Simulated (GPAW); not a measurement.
# Screening of a field by In2Te2 monolayer, part 2 of 2

How does In2Te2 monolayer screen a perpendicular field?

GPAW 26.7.0; GPAW, PAW setups; layer in a repeated cell with vacuum, relaxation of atoms and in-plane cell (the session's first sound run).

So far, dipole along the normal (e·Å): step 2 (relaxing the atoms) -9.9e-5; step 3 (plane waves, PBE) 9.2e-5; step 4 (In a field) -0.144; step 5 (field on) -0.0719.

## (6) In a field

run.py reads:

```python
import json
import numpy as np
from ase import Atoms
from gpaw import GPAW, PW
from gpaw.external import ConstantElectricField

slab = Atoms(
    ['Te', 'In', 'In', 'Te'],
    positions=[
        [-0.00000, 2.52067, 8.00000],
        [-0.00000, 0.00000, 9.38422],
        [0.00000, 0.00000, 12.20074],
        [0.00000, 2.52067, 13.58494]],
    cell=[[4.36592, -0.0, 0.0], [-2.18296, 3.781, 0.0], [0.0, 0.0, 21.5849]],
    pbc=[True, True, False])

slab.calc = GPAW(mode=PW(400), xc='PBE', kpts={'size': (9, 9, 1), 'gamma': True},
                 occupations={'name': 'fermi-dirac', 'width': 0.05}, nbands='160%',
                 convergence={'density': 1e-05}, maxiter=200,
                 poissonsolver={'dipolelayer': 'xy'},
                 external=ConstantElectricField(-0.05, [0, 0, 1]),
                 symmetry={'tolerance': 1e-3}, txt='slab.txt')
result = {}
energy = slab.get_potential_energy()
fermi = slab.calc.get_fermi_level()
v = slab.calc.get_electrostatic_potential().mean((0, 1)) - fermi
n = slab.calc.get_pseudo_density().mean((0, 1))
L = slab.cell[2, 2]
z = np.arange(len(v)) * L / len(v)
low, high = slab.positions[:, 2].min(), slab.positions[:, 2].max()
below, above = np.interp([low - 5.8, high + 5.8], z, v)
slopes = [np.interp(x, z, np.gradient(v, z)) for x in (low - 5.8, high + 5.8)]
eps = np.array([[slab.calc.get_eigenvalues(k, s) for k in range(len(slab.calc.get_ibz_k_points()))]
                for s in range(slab.calc.get_number_of_spins())]) - fermi
top, bottom = eps[eps < 0].max(), eps[eps > 0].min()
dipole = slab.get_dipole_moment()[2]
print(f'energy {energy:.4f} eV, Fermi level {fermi:.4f} eV, dipole {dipole:.5f} e A')
print(f'potential 5.8 A off the faces, from the Fermi level: lower {below:.4f} eV, upper {above:.4f} eV')
print(f'slope of the potential there: lower {slopes[0]:.5f}, upper {slopes[1]:.5f} eV/A')
print(f'nearest levels on the mesh: {top:.4f} and {bottom:.4f} eV')
print('magnetic moment', round(slab.get_magnetic_moment(), 3))
result.update(energy=energy, fermi=fermi, dipole=dipole, below=below, above=above, slopes=slopes, edges=[top, bottom],
              z=z.tolist(), v=v.tolist(), n=n.tolist(), positions=slab.positions.tolist(),
              forces=slab.get_forces(apply_constraint=False).tolist(), moments=slab.get_magnetic_moments().tolist())
json.dump(result, open('result.json', 'w'))
```

Command:

```
OMP_NUM_THREADS=1 OPENBLAS_NUM_THREADS=1 python run.py
```

Wall time 2.7 min (1 thread of Arm Neoverse V2, shared host); peak memory 0.41 GiB.

The electrostatic potential energy of an electron (without an applied field's), less the Fermi level, planar mean oscillates, so the rows of the table below give means over windows of 1 Å about each position, cut where the curve ends. Its maxima inside the range that stand out by 2 % of the span (Å: eV): 8.7: -6.30, 10.8: 2.47, 12.8: -6.11. Its minima: 8.0: -13.1, 9.4: -10.7, 12.2: -10.6, 13.6: -12.8.

Electrostatic potential energy of an electron (without an applied field's), less the Fermi level, planar mean against z; means over each step:

```
z (Å)  electrostatic potential energy of an electron (without an applied field's), less the Fermi level, planar mean (eV)
    0                                                                                                                4.55
    1                                                                                                                4.48
    2                                                                                                                4.48
    3                                                                                                                4.48
    4                                                                                                                4.48
    5                                                                                                                4.47
    6                                                                                                                4.24
    7                                                                                                               0.952
    8                                                                                                               -10.3
    9                                                                                                               -8.37
   10                                                                                                               -2.96
   11                                                                                                                1.61
   12                                                                                                               -7.32
   13                                                                                                               -8.36
   14                                                                                                               -6.30
   15                                                                                                                3.66
   16                                                                                                                4.80
   17                                                                                                                4.87
   18                                                                                                                4.87
   19                                                                                                                4.87
   20                                                                                                                4.87
   21                                                                                                                4.86
```

## (7) Field on

run.py: that of step 6 with these lines changed.

```diff
@@ -20,3 +20,3 @@
                  poissonsolver={'dipolelayer': 'xy'},
-                 external=ConstantElectricField(-0.05, [0, 0, 1]),
+                 external=ConstantElectricField(0.05, [0, 0, 1]),
                  symmetry={'tolerance': 1e-3}, txt='slab.txt')
```

The job ended after 2.7 min (1 thread; peak memory 0.41 GiB).

The electrostatic potential energy of an electron (without an applied field's), less the Fermi level, planar mean oscillates, so the rows of the table below give means over windows of 1 Å about each position, cut where the curve ends. Its maxima inside the range that stand out by 2 % of the span (Å: eV): 8.7: -6.11, 10.8: 2.47, 12.8: -6.30. Its minima: 8.0: -12.8, 9.4: -10.6, 12.2: -10.7, 13.6: -13.1.

Electrostatic potential energy of an electron (without an applied field's), less the Fermi level, planar mean against z; means over each step:

z (Å), electrostatic potential energy of an electron (without an applied field's), less the Fermi level, planar mean (eV) and a bar from the least value:
```
        0        4.8 ##############################
        1        4.9 ##############################
        2        4.9 ##############################
        3        4.9 ##############################
        4        4.9 ##############################
        5        4.9 ##############################
        6        4.6 ##############################
        7        1.3 #######################
        8      -10.1 
        9       -8.2 ####
       10       -2.9 ##############
       11        1.6 #######################
       12       -7.4 #####
       13       -8.6 ###
       14       -6.6 #######
       15        3.3 ###########################
       16        4.4 #############################
       17        4.5 #############################
       18        4.5 #############################
       19        4.5 #############################
       20        4.5 #############################
       21        4.5 #############################
```

## (8) In a field

run.py: that of step 7 with these lines changed.

```diff
@@ -20,3 +20,3 @@
                  poissonsolver={'dipolelayer': 'xy'},
-                 external=ConstantElectricField(0.05, [0, 0, 1]),
+                 external=ConstantElectricField(0.1, [0, 0, 1]),
                  symmetry={'tolerance': 1e-3}, txt='slab.txt')
```

The job ended after 2.5 min (1 thread; peak memory 0.41 GiB).

The electrostatic potential energy of an electron (without an applied field's), less the Fermi level, planar mean oscillates, so the rows of the table below give means over windows of 1 Å about each position, cut where the curve ends. Its maxima inside the range that stand out by 2 % of the span (Å: eV): 2.5: 5.07, 8.7: -6.01, 10.8: 2.47, 12.8: -6.40. Its minima: 8.0: -12.7, 9.4: -10.5, 12.2: -10.8, 13.6: -13.2.

Electrostatic potential energy of an electron (without an applied field's), less the Fermi level, planar mean against z; means over each step:

z (Å), electrostatic potential energy of an electron (without an applied field's), less the Fermi level, planar mean (eV) and a bar from the least value:
```
        0        4.9 ##############################
        1        5.1 ##############################
        2        5.1 ##############################
        3        5.1 ##############################
        4        5.1 ##############################
        5        5.1 ##############################
        6        4.8 #############################
        7        1.5 #######################
        8      -10.0 
        9       -8.1 ####
       10       -2.9 ##############
       11        1.6 #######################
       12       -7.5 #####
       13       -8.7 ###
       14       -6.8 ######
       15        3.1 ##########################
       16        4.2 ############################
       17        4.3 ############################
       18        4.3 ############################
       19        4.3 ############################
       20        4.3 ############################
       21        4.3 #############################
```

The dipole is now 0.0719 e Å, against 9.2e-5 in the run without a field.

## (9) Field on

run.py: that of step 8 with these lines changed.

```diff
@@ -20,3 +20,3 @@
                  poissonsolver={'dipolelayer': 'xy'},
-                 external=ConstantElectricField(0.1, [0, 0, 1]),
+                 external=ConstantElectricField(0.2, [0, 0, 1]),
                  symmetry={'tolerance': 1e-3}, txt='slab.txt')
```

Wall time 2.6 min (1 thread); peak memory 0.41 GiB.

The electrostatic potential energy of an electron (without an applied field's), less the Fermi level, planar mean oscillates, so the rows of the table below give means over windows of 2.05 Å about each position, cut where the curve ends. Its maxima inside the range that stand out by 2 % of the span (Å: eV): 2.4: 5.47, 8.7: -5.82, 10.8: 2.47, 12.8: -6.59. Its minima: 8.0: -12.4, 9.4: -10.4, 12.2: -10.9, 13.6: -13.5.

Electrostatic potential energy of an electron (without an applied field's), less the Fermi level, planar mean against z; means over each step:

```
z (Å)  electrostatic potential energy of an electron (without an applied field's), less the Fermi level, planar mean (eV)
 1.02                                                                                                                5.40
 3.07                                                                                                                5.47
 5.12                                                                                                                5.42
 7.17                                                                                                               -1.63
 9.22                                                                                                               -6.76
11.28                                                                                                               -1.80
13.32                                                                                                               -8.73
15.37                                                                                                                3.00
17.42                                                                                                                3.89
19.47                                                                                                                3.89
```

The dipole is now 0.144 e Å, against 9.2e-5 in the run without a field.

## (10) Field on

run.py: that of step 9 with these lines changed.

```diff
@@ -20,3 +20,3 @@
                  poissonsolver={'dipolelayer': 'xy'},
-                 external=ConstantElectricField(0.2, [0, 0, 1]),
+                 external=ConstantElectricField(0.3, [0, 0, 1]),
                  symmetry={'tolerance': 1e-3}, txt='slab.txt')
```

It took 2.6 min on 1 thread; peak memory 0.41 GiB.

The electrostatic potential energy of an electron (without an applied field's), less the Fermi level, planar mean oscillates, so the rows of the table below give means over windows of 2.05 Å about each position, cut where the curve ends. Its maxima inside the range that stand out by 2 % of the span (Å: eV): 1.6: 5.87, 8.7: -5.63, 10.8: 2.47, 12.8: -6.78. Its minima: 8.0: -12.2, 9.4: -10.2, 12.2: -11.0, 13.6: -13.8.

Electrostatic potential energy of an electron (without an applied field's), less the Fermi level, planar mean against z; means over each step:

```
z (Å)  electrostatic potential energy of an electron (without an applied field's), less the Fermi level, planar mean (eV)
 1.02                                                                                                                5.76
 3.07                                                                                                                5.87
 5.12                                                                                                                5.81
 7.17                                                                                                               -1.30
 9.22                                                                                                               -6.62
11.28                                                                                                               -1.84
13.32                                                                                                               -8.97
15.37                                                                                                                2.63
17.42                                                                                                                3.50
19.47                                                                                                                3.50
```

The dipole is now 0.216 e Å, against 9.2e-5 in the run without a field.

## (11) The series

The members are put on one axis.

This step: induced dipole against applied field (GPAW 26.7.0).

The dipole along the normal by field:

```
field (V/Å)  dipole along the normal (e·Å)
     -0.200                         -0.144
     -0.100                        -0.0719
     -0.050                        -0.0360
      0.000                         9.2e-5
      0.050                         0.0360
      0.100                         0.0719
      0.200                          0.144
      0.300                          0.216
```

## (12) A changed run

One more run, with changed settings.

This step: GPAW, PAW setups; slab in vacuum (GPAW 26.7.0).

run.py: that of step 10 with these lines changed.

```diff
@@ -4,3 +4,2 @@
 from gpaw import GPAW, PW
-from gpaw.external import ConstantElectricField
 
@@ -18,5 +17,4 @@
                  occupations={'name': 'fermi-dirac', 'width': 0.05}, nbands='160%',
-                 convergence={'density': 1e-05}, maxiter=200,
+                 convergence={'density': 1e-05}, maxiter=50,
                  poissonsolver={'dipolelayer': 'xy'},
-                 external=ConstantElectricField(0.3, [0, 0, 1]),
                  symmetry={'tolerance': 1e-3}, txt='slab.txt')
@@ -30,4 +28,4 @@
 low, high = slab.positions[:, 2].min(), slab.positions[:, 2].max()
-below, above = np.interp([low - 5.8, high + 5.8], z, v)
-slopes = [np.interp(x, z, np.gradient(v, z)) for x in (low - 5.8, high + 5.8)]
+below, above = np.interp([low - 1.0, high + 1.0], z, v)
+slopes = [np.interp(x, z, np.gradient(v, z)) for x in (low - 1.0, high + 1.0)]
 eps = np.array([[slab.calc.get_eigenvalues(k, s) for k in range(len(slab.calc.get_ibz_k_points()))]
@@ -37,3 +35,3 @@
 print(f'energy {energy:.4f} eV, Fermi level {fermi:.4f} eV, dipole {dipole:.5f} e A')
-print(f'potential 5.8 A off the faces, from the Fermi level: lower {below:.4f} eV, upper {above:.4f} eV')
+print(f'potential 1.0 A off the faces, from the Fermi level: lower {below:.4f} eV, upper {above:.4f} eV')
 print(f'slope of the potential there: lower {slopes[0]:.5f}, upper {slopes[1]:.5f} eV/A')
```

Elapsed: 46 s, on 1 thread; peak memory 0.25 GiB.

The run finished. A setting was moved off its sound value on purpose, so it serves as a test and not as the result.

The fault put into the input: the potential probed 1 A off the face (probe = 1.0).

## (13) What came out

| Property | Result |
| --- | --- |
| work function, upper and lower face (Fermi level placed in the gap by the smearing) | 4.673 and 4.681 eV |
| ionisation energy from the upper face (highest filled level on the mesh) | 5.42 eV |
| electron affinity from the upper face (lowest empty Kohn-Sham level on the mesh) | 4.04 eV |
| dipole along the normal | 9.2e-5 e Å, near the numerical noise |
| induced dipole per field | 0.719 e Å per V/Å |
| out-of-plane polarisability per area, α/(ε0 A) | 7.89 Å |

**Reading.** The field induces 0.719 e Å per V/Å, a polarisable thickness α/(ε0 A) of 7.89 Å beside 5.58 Å between the outermost nuclei. A perfect conductor would give the distance between its two image planes; a dielectric of thickness t gives t(1 - 1/ε). The levels nearest the Fermi level on the mesh lie 1.38 eV apart, so the slab is gapped there: the smearing puts the Fermi level inside the gap, and from either face the ionisation energy is the work function plus 0.74 eV. Both are Kohn-Sham levels on the mesh, and semilocal gaps are too small, so the affinity tends to come out too large and the ionisation energy too small. The induced dipole is linear in the field over this range. With elements this heavy, spin-orbit coupling can move band edges by tenths of an eV. The layer's cell and atoms come from the relaxation; spin-orbit coupling and temperature are left out.

[Logs are printed without paths, hosts, clocks, repeated set-up lines and the standing remarks that a program may print on its own settings, such as how far it seeks lower states.]

[Hosts, paths, dates, database ids (printed as entryN), source tags and the programs' standing remarks are cut or masked in the printed files.]
